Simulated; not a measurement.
# Simulated STM of Rh(310), part 3 of 3

Aim: Tersoff-Hamann images and vacuum spectra of Rh(310).

Plane-wave DFT, PBE-D3(BJ), built-in PAW (the session's first sound run).

So far, work function, upper face (eV): step 2 (relaxation) 4.74.

### 3. Images and spectra (continued)

Level of this step: plane-wave DFT, PBE-D3(BJ), built-in PAW; Tersoff-Hamann images.

Band density in the cb plane at fractional x = 0.500, with atoms of Rh within 0.2 Å of it.

Ten steps, logarithmic in the rise over the least value, from '0' (0.00 Å⁻³) to '9' (0.70 Å⁻³), each cell a mean:
```
00124688885124432100026776412445542100000000
00124689985211112221136787521123321000000000
00023577885100124553224776521111111000000000
00012455552000146775323554311111100000000000
00001233212221246776311222222211100000000000
00000122235642136775310012465422100000000000
00000112457874124553200014687643100000000000
00000013578886202221111026888753100000000000
00000013578875200112343125787653100000000000
00000012357753100125665213576432110000000000
00000011234432110136776411343222210000000000
00000011111122432136776421112333321000000000
00000111100245664235665310014766542100000000
00001222101367875212343110036988753100000000
00012343321257876310111222136999853100000000
00123566653137755200013465225778753100000000
```
Columns run along c (16.0 Å, from fractional 0.23 to 0.86 of the cell), rows up along b (6.0 Å). Atoms in or near the plane, at fractional coordinates: Rh at (0.33, 0.90), Rh at (0.38, 0.50), Rh at (0.43, 0.10), Rh at (0.48, 0.70), Rh at (0.52, 0.30), Rh at (0.57, 0.89), Rh at (0.62, 0.50), Rh at (0.66, 0.10).

Band density in the cb plane at fractional x = 0.500, with atoms of Rh within 0.2 Å of it.

Values in Å⁻³, 9 rows by 16 columns, each cell a mean:
```
0.0 0.1 1.1 0.8 0.0 0.1 0.0 0.0 0.6 0.4 0.1 0.1 0.0 0.0 0.0 0.0
0.0 0.1 0.7 0.5 0.0 0.1 0.3 0.1 0.4 0.3 0.0 0.0 0.0 0.0 0.0 0.0
0.0 0.0 0.1 0.1 0.0 0.2 0.7 0.2 0.1 0.1 0.1 0.0 0.0 0.0 0.0 0.0
0.0 0.0 0.0 0.3 0.5 0.1 0.4 0.1 0.0 0.2 0.5 0.1 0.0 0.0 0.0 0.0
0.0 0.0 0.0 0.6 0.8 0.0 0.0 0.1 0.0 0.6 0.8 0.1 0.0 0.0 0.0 0.0
0.0 0.0 0.0 0.3 0.2 0.0 0.1 0.5 0.2 0.2 0.2 0.0 0.0 0.0 0.0 0.0
0.0 0.0 0.0 0.0 0.1 0.1 0.1 0.7 0.3 0.0 0.1 0.2 0.0 0.0 0.0 0.0
0.0 0.0 0.0 0.0 0.3 0.6 0.1 0.2 0.1 0.0 0.7 0.8 0.1 0.0 0.0 0.0
0.0 0.0 0.3 0.2 0.2 0.6 0.1 0.0 0.1 0.1 0.5 1.0 0.1 0.0 0.0 0.0
```
Columns run along c (16.0 Å, from fractional 0.23 to 0.86 of the cell), rows up along b (6.0 Å). Atoms in or near the plane, at fractional coordinates: Rh at (0.33, 0.90), Rh at (0.38, 0.50), Rh at (0.43, 0.10), Rh at (0.48, 0.70), Rh at (0.52, 0.30), Rh at (0.57, 0.89), Rh at (0.62, 0.50), Rh at (0.66, 0.10).

By hand: a state at energy E under a flat barrier decays with κ = 0.512 √(barrier in eV) Å⁻¹. For the window at +0.05 V the mean barrier is 4.75 − (+0.03) = 4.73 eV, so κ = 1.11 Å⁻¹ for states at the zone centre; the fit gives 1.18 Å⁻¹. It is larger, as for states with momentum along the surface, which decay faster.

Over the biases and setpoints the corrugation runs from 0.43 to 0.86 Å.

### 4. The same run with other settings

A run with a changed input: it repeats the earlier run that gave the images with kpoints.mp_grid.grid from [16, 10, 1] to [4, 3, 1]; its output block differs too.

input.yaml

```yaml
crystal:
  lattice:
    - [3.8, 0.0, 0.0]
    - [0.0, 6.00832755, 0.0]
    - [0.0, 0.0, 25.411658576]
  atoms:
    - { symbol: Rh, position: [0.5, 0.9, 0.3344921377] }
    - { symbol: Rh, position: [0.0, 0.2, 0.358136118] }
    - { symbol: Rh, position: [0.5, 0.5, 0.3817800984] }
    - { symbol: Rh, position: [0.0, 0.8, 0.4054240787] }
    - { symbol: Rh, position: [0.5, 0.1, 0.429068059] }
    - { symbol: Rh, position: [0.0, 0.4018748708, 0.4512977796] }
    - { symbol: Rh, position: [0.5, 0.6983015997, 0.4757330036] }
    - { symbol: Rh, position: [0.0, -0.0012622515, 0.4994767101] }
    - { symbol: Rh, position: [0.5, 0.2976838195, 0.5227676926] }
    - { symbol: Rh, position: [0.0, 0.592582387, 0.5464153634] }
    - { symbol: Rh, position: [0.5, 0.8938054369, 0.5695151418] }
    - { symbol: Rh, position: [0.0, 0.1993717392, 0.5947151685] }
    - { symbol: Rh, position: [0.5, 0.4987952358, 0.61748457] }
    - { symbol: Rh, position: [0.0, 0.7989507051, 0.6381047174] }
    - { symbol: Rh, position: [0.5, 0.0955438211, 0.659763162] }
kpoints:
  mp_grid: { grid: [4, 3, 1] }
hamiltonian:
  xc: pbe
  dispersion: d3bj
scf:
  occupations: { method: fermi_dirac, width: 0.05 }
  convergence: { dr2_threshold: 1.0e-09 }
  n_extra_bands: 30
efield:
  axis: 3
  dipole_correction: true
  ramp_position: 0.97
  ramp_width: 0.06
output:
  band_densities: [{ e_range: [-0.4, 0] }, { e_range: [0, 0.4] }]
  write_potential: true
  write_density: true
  volumetric_format: npy
```

Command:

```sh
$ dft run input.yaml --threads 4 --pin off --max-ram 6144MiB --backend cpu --events-out ev --progress --plain --runs-dir out
```

Numbers of over 12 decimals in the logs are rounded to 6 here.

Log:

```text
[...]
Crystal: 15 atoms, lattice volume = 580.190 Å³
Basis set: ecut = 420 eV, 11333 PW (Γ)
Bands: 158, of which v1, the nominal top of the filled ones, is band 128 counted from 1 (127 counted from 0)
Symmetry: 2 space group operations
[...]
k-points: 6 of 12 (time reversal used)
[...]
SCF iter   1: F=—  HF=-96043.282085 eV  |F-HF|=—  |Δ(HF+E_count)|=         —  Δρ=7.66e-3  dr2=1.25e0  ethr=1.77e-3  p=-0.005 e·Å  D=-1.45e-3 V/Å  ΔV_dip=0.04 eV  dr2_dipole=1.88e-2  V_vac-E_F(+/−)=4.51/4.47 eV  ⟨swp⟩=8.2  Hψ=4357  notcnv=0  defer=43
[...]
SCF iter  11: F=-96043.246556 eV  HF=-96043.246556 eV  |F-HF|=1.67e-9  |Δ(HF+E_count)|=   5.24e-9  Δρ=2.87e-7  dr2=4.52e-10  ethr=1.00e-12  p=-0.007 e·Å  D=-2.20e-3 V/Å  ΔV_dip=0.06 eV  dr2_dipole=5.71e-13  V_vac-E_F(+/−)=4.78/4.72 eV  ⟨swp⟩=14.7  Hψ=3514  notcnv=0
SCF 1 converged in 11 iterations: F = -96043.246556 eV  dr2 = 4.52e-10
[...]
SCF converged after 11 iterations
Free energy (F): -96043.246556 eV
[...]
Internal energy: -96043.050492 eV  (E = F + TS)
E sigma→0 (E₀):  -96043.148524 eV
Entropy (-TS):   -0.196064 eV (-13.071 meV/atom)
Fermi energy:    4.888233 eV
Dipole field:    D = -0.002200 V/Å  (p = -0.007055 e·Å, saw-weighted, corrected)
Work function:   Φ+ = 4.7779 eV   Φ− = 4.7220 eV
[...]
--- Band table (eV; the first three rows and the last of 6) ---
  k-point 0: bands = [... 124 lower, 4.7290, 4.8833, 4.9025, 4.9093, 4.9700, 4.9838, 5.1947, 5.2621, ... 26 higher]
  k-point 1: bands = [... 124 lower, 4.7945, 4.8418, 4.9130, 4.9426, 5.0392, 5.0755, 5.0818, 5.2399, ... 26 higher]
  k-point 2: bands = [... 124 lower, 4.7796, 4.7906, 4.8360, 4.9248, 5.0740, 5.0786, 5.2635, 5.2730, ... 26 higher]
  k-point 5: bands = [... 124 lower, 4.5486, 4.5945, 4.6061, 4.9291, 5.0110, 5.0963, 5.1391, 5.1906, ... 26 higher]
--- Band densities, each state counted as filled ---
  window                                       electrons  max residual (eV)  cut levels
  e_range: [-0.4, 0]                            9.666667             3.0e-6           0
  e_range: [0, 0.4]                            10.166667             2.2e-5           0
```

It took 19 s on 4 threads of AMD EPYC 7B13 (Zen 3), shared host; peak memory 2.1 GiB; 75 s of CPU time.

```
                                    quantity   this run  earlier run  difference
              work function, upper face (eV)      4.778        4.750       0.028
              work function, lower face (eV)      4.722        4.693       0.029
               dipole along the normal (e·Å)  -0.007055    -0.007145      9.0e-5
              decay constant at -0.4 V (Å⁻¹)      1.219        1.212      0.0073
corrugation at -0.4 V, setpoint from 3 Å (Å)     0.7277       0.8598       -0.13
              decay constant at +0.4 V (Å⁻¹)      1.171        1.172     -8.0e-4
corrugation at +0.4 V, setpoint from 3 Å (Å)     0.8598       0.8201       0.040
```

What moves beyond 0.01 in its unit (for the dipole 0.5 % and 5e-5 e·Å, for corrugations under 0.1 Å a tenth of their size): corrugation at -0.4 V, setpoint from 3 Å (-0.132 Å), corrugation at +0.4 V, setpoint from 3 Å (+0.0397 Å), work function, lower face (+0.0285 eV), work function, upper face (+0.0278 eV) and dipole along the normal (+9.01e-05 e·Å).

The change shows in the results, which are not taken further.

### 5. A changed input: basis.xc_grid = 1

Another changed input: it repeats the earlier run that gave the images with basis.xc_grid to 1; its output block differs too.

Changes to input.yaml since step 4:

```diff
@@ -22,3 +22,3 @@
 kpoints:
-  mp_grid: { grid: [4, 3, 1] }
+  mp_grid: { grid: [16, 10, 1] }
 hamiltonian:
@@ -40 +40,3 @@
   volumetric_format: npy
+basis:
+  xc_grid: 1
```

Log:

```text
[...]
Crystal: 15 atoms, lattice volume = 580.190 Å³
Basis set: ecut = 420 eV, 11333 PW (Γ)
Bands: 158, of which v1, the nominal top of the filled ones, is band 128 counted from 1 (127 counted from 0)
Symmetry: 2 space group operations
[...]
k-points: 54 of 160 (time reversal used)
[...]
SCF iter   1: F=—  HF=-96043.203524 eV  |F-HF|=—  |Δ(HF+E_count)|=         —  Δρ=6.95e-3  dr2=1.01e0  ethr=1.77e-3  p=-0.005 e·Å  D=-1.45e-3 V/Å  ΔV_dip=0.04 eV  dr2_dipole=2.09e-2  V_vac-E_F(+/−)=4.52/4.48 eV  ⟨swp⟩=8.1  Hψ=39244  notcnv=0  defer=444
[...]
SCF iter  11: F=-96043.176975 eV  HF=-96043.176975 eV  |F-HF|=1.35e-9  |Δ(HF+E_count)|=   3.73e-9  Δρ=1.86e-7  dr2=2.17e-10  ethr=1.00e-12  p=-0.007 e·Å  D=-2.23e-3 V/Å  ΔV_dip=0.06 eV  dr2_dipole=3.70e-13  V_vac-E_F(+/−)=4.75/4.69 eV  ⟨swp⟩=4.1  Hψ=19481  notcnv=0
SCF 1 converged in 11 iterations: F = -96043.176975 eV  dr2 = 2.17e-10
[...]
SCF converged after 11 iterations
Free energy (F): -96043.176975 eV
[...]
Internal energy: -96042.974162 eV  (E = F + TS)
E sigma→0 (E₀):  -96043.075569 eV
Entropy (-TS):   -0.202813 eV (-13.521 meV/atom)
Fermi energy:    4.902439 eV
Dipole field:    D = -0.002228 V/Å  (p = -0.007145 e·Å, saw-weighted, corrected)
Work function:   Φ+ = 4.7501 eV   Φ− = 4.6934 eV
[...]
--- Band table (eV; the first three rows and the last of 54) ---
  k-point 0: bands = [... 124 lower, 4.7464, 4.9037, 4.9261, 4.9322, 4.9945, 4.9968, 5.2199, 5.2784, ... 26 higher]
  k-point 1: bands = [... 124 lower, 4.7776, 4.8136, 4.8216, 5.0126, 5.0439, 5.1113, 5.1653, 5.2229, ... 26 higher]
  k-point 2: bands = [... 124 lower, 4.8097, 4.8404, 4.9056, 4.9638, 4.9925, 5.0833, 5.1190, 5.1755, ... 26 higher]
  k-point 53: bands = [... 124 lower, 4.6678, 4.7515, 4.8237, 4.8549, 4.9039, 5.1165, 5.1225, 5.3265, ... 26 higher]
--- Band densities, each state counted as filled ---
  window                                       electrons  max residual (eV)  cut levels
  e_range: [-0.4, 0]                           10.200000             2.4e-6           0
  e_range: [0, 0.4]                            10.587500             6.1e-5           0
```

It took 3.3 min on 4 threads; peak memory 5.6 GiB.

Tip height over the top atom over a1 and a2. Constant current at the density 1.040e-04 e/Å^3, sample bias -0.4 V.

Ten even steps from '0' (2.46 Å) to '9' (3.31 Å):
```
778888889999999999998888887
777788888889999998888888777
777777778888888888887777777
666666777777777777777766666
666666666666666666666666666
555555555444444444455555555
444444443333333333334444444
333333322222222222222333333
222222221111111111112222222
111111111111111111111111111
000000000111111111100000000
000000001111111111110000000
000000111222222222211100000
000111222333333333322211100
112223334444455444443332221
333344455556666665555444333
444455566677777777666555444
555666677788888888777666655
666677788888999988888777666
777778888999999999988887777
777888899999999999999888877
778888899999999999999888887
778888899999999999999888887
```
Columns: a1 from 0 to 0.963; rows upwards: a2 from 0 to 0.978.

Tip height over the top atom over a1 and a2. Constant current at the density 8.429e-05 e/Å^3, sample bias +0.4 V.

Ten even steps from '_' (2.50 Å) to '@' (3.32 Å):
```
##########%%%%%%%%%%@@@@@@@@@@@@@@@@%%%%%%%%%%########
################%%%%%%%%%%%%%%%%%%%%%%%%##############
************################################**********
******************************************************
++++++++++++++++++++++++++++++++++++++++++++++++++++++
======================------------====================
========----------::::::::::::::::::::----------======
----------::::::::....................::::::::--------
::::::::::........____________________........::::::::
............________________________________..........
______________________________________________________
____________________................__________________
__________........::::::::::::::::::::........________
........::::::----------========----------::::::......
::::::------======++++++++++++++++++++======------::::
----======++++++**********####**********++++++======--
==++++++++******########%%%%%%%%########******++++++++
++++******######%%%%%%%%%%%%%%%%%%%%%%%%######******++
******######%%%%%%@@@@@@@@@@@@@@@@@@@@%%%%%%######****
##########%%%%%%@@@@@@@@@@@@@@@@@@@@@@@@%%%%%%########
########%%%%%%@@@@@@@@@@@@@@@@@@@@@@@@@@@@%%%%%%######
########%%%%%%%%@@@@@@@@@@@@@@@@@@@@@@@@%%%%%%%%######
##########%%%%%%%%@@@@@@@@@@@@@@@@@@@@%%%%%%%%########
```
Columns: a1 from 0 to 0.963; rows upwards: a2 from 0 to 0.978.

```
                                    quantity   this run  earlier run  difference
              work function, upper face (eV)      4.750        4.750     3.1e-11
              work function, lower face (eV)      4.693        4.693     3.4e-11
               dipole along the normal (e·Å)  -0.007145    -0.007145     3.2e-13
              decay constant at -0.4 V (Å⁻¹)      1.212        1.212    -6.0e-11
corrugation at -0.4 V, setpoint from 3 Å (Å)     0.8598       0.8598    -1.5e-11
              decay constant at +0.4 V (Å⁻¹)      1.172        1.172     -3.9e-7
corrugation at +0.4 V, setpoint from 3 Å (Å)     0.8201       0.8201      1.2e-7
```

Nothing in the table moves by 0.01 in its unit (for the dipole 0.5 % and 5e-5 e·Å).

### 6. Summary of results

| Item | Value |
| --- | --- |
| work function | 4.75 eV |
| filled states, sample bias -0.05 V, setpoint the mean density at 3 Å | corrugation 0.82 Å, highest over Rh |
| filled states, sample bias -0.05 V, setpoint the mean density at 4.5 Å | corrugation 0.49 Å, highest over Rh |
| filled states, sample bias -0.4 V, setpoint the mean density at 3 Å | corrugation 0.86 Å, highest over Rh |
| filled states, sample bias -0.4 V, setpoint the mean density at 4.5 Å | corrugation 0.51 Å, highest over Rh |
| filled states, sample bias -1.2 V, setpoint the mean density at 3 Å | corrugation 0.74 Å, highest over Rh |
| filled states, sample bias -1.2 V, setpoint the mean density at 4.5 Å | corrugation 0.44 Å, highest over Rh |
| empty states, sample bias +0.05 V, setpoint the mean density at 3 Å | corrugation 0.77 Å, highest over Rh |
| empty states, sample bias +0.05 V, setpoint the mean density at 4.5 Å | corrugation 0.46 Å, highest over Rh |
| empty states, sample bias +0.4 V, setpoint the mean density at 3 Å | corrugation 0.82 Å, highest over Rh |
| empty states, sample bias +0.4 V, setpoint the mean density at 4.5 Å | corrugation 0.48 Å, highest over Rh |
| empty states, sample bias +1.2 V, setpoint the mean density at 3 Å | corrugation 0.77 Å, highest over Rh |
| empty states, sample bias +1.2 V, setpoint the mean density at 4.5 Å | corrugation 0.43 Å, highest over Rh |

The bright spots lie over Rh in the filled states and over Rh in the empty states, with corrugations from 0.43 to 0.86 Å. Between 3 and 5 Å the density falls as exp(−2κz) with κ from 1.07 to 1.23 Å⁻¹, so the current drops by a factor of 8.5 to 12 per ångström. On this stepped face the corrugation is mostly the profile of the step. Windows of 0.1 eV or less hold few states of the mesh, so their images are sensitive to sampling. The Tersoff-Hamann model takes an s-wave tip and leaves out forces between tip and sample. The in-plane cell was held at the value typed in, not relaxed. Spin-orbit coupling is left out, which matters for the bands of elements this heavy.

[Logs are printed without paths, hosts, clocks, repeated set-up lines and the standing remarks that a program may print on its own settings, such as how far it seeks lower states.]

[Hosts, paths, dates, database ids (printed as entryN), source tags and the programs' standing remarks are cut or masked in the printed files.]
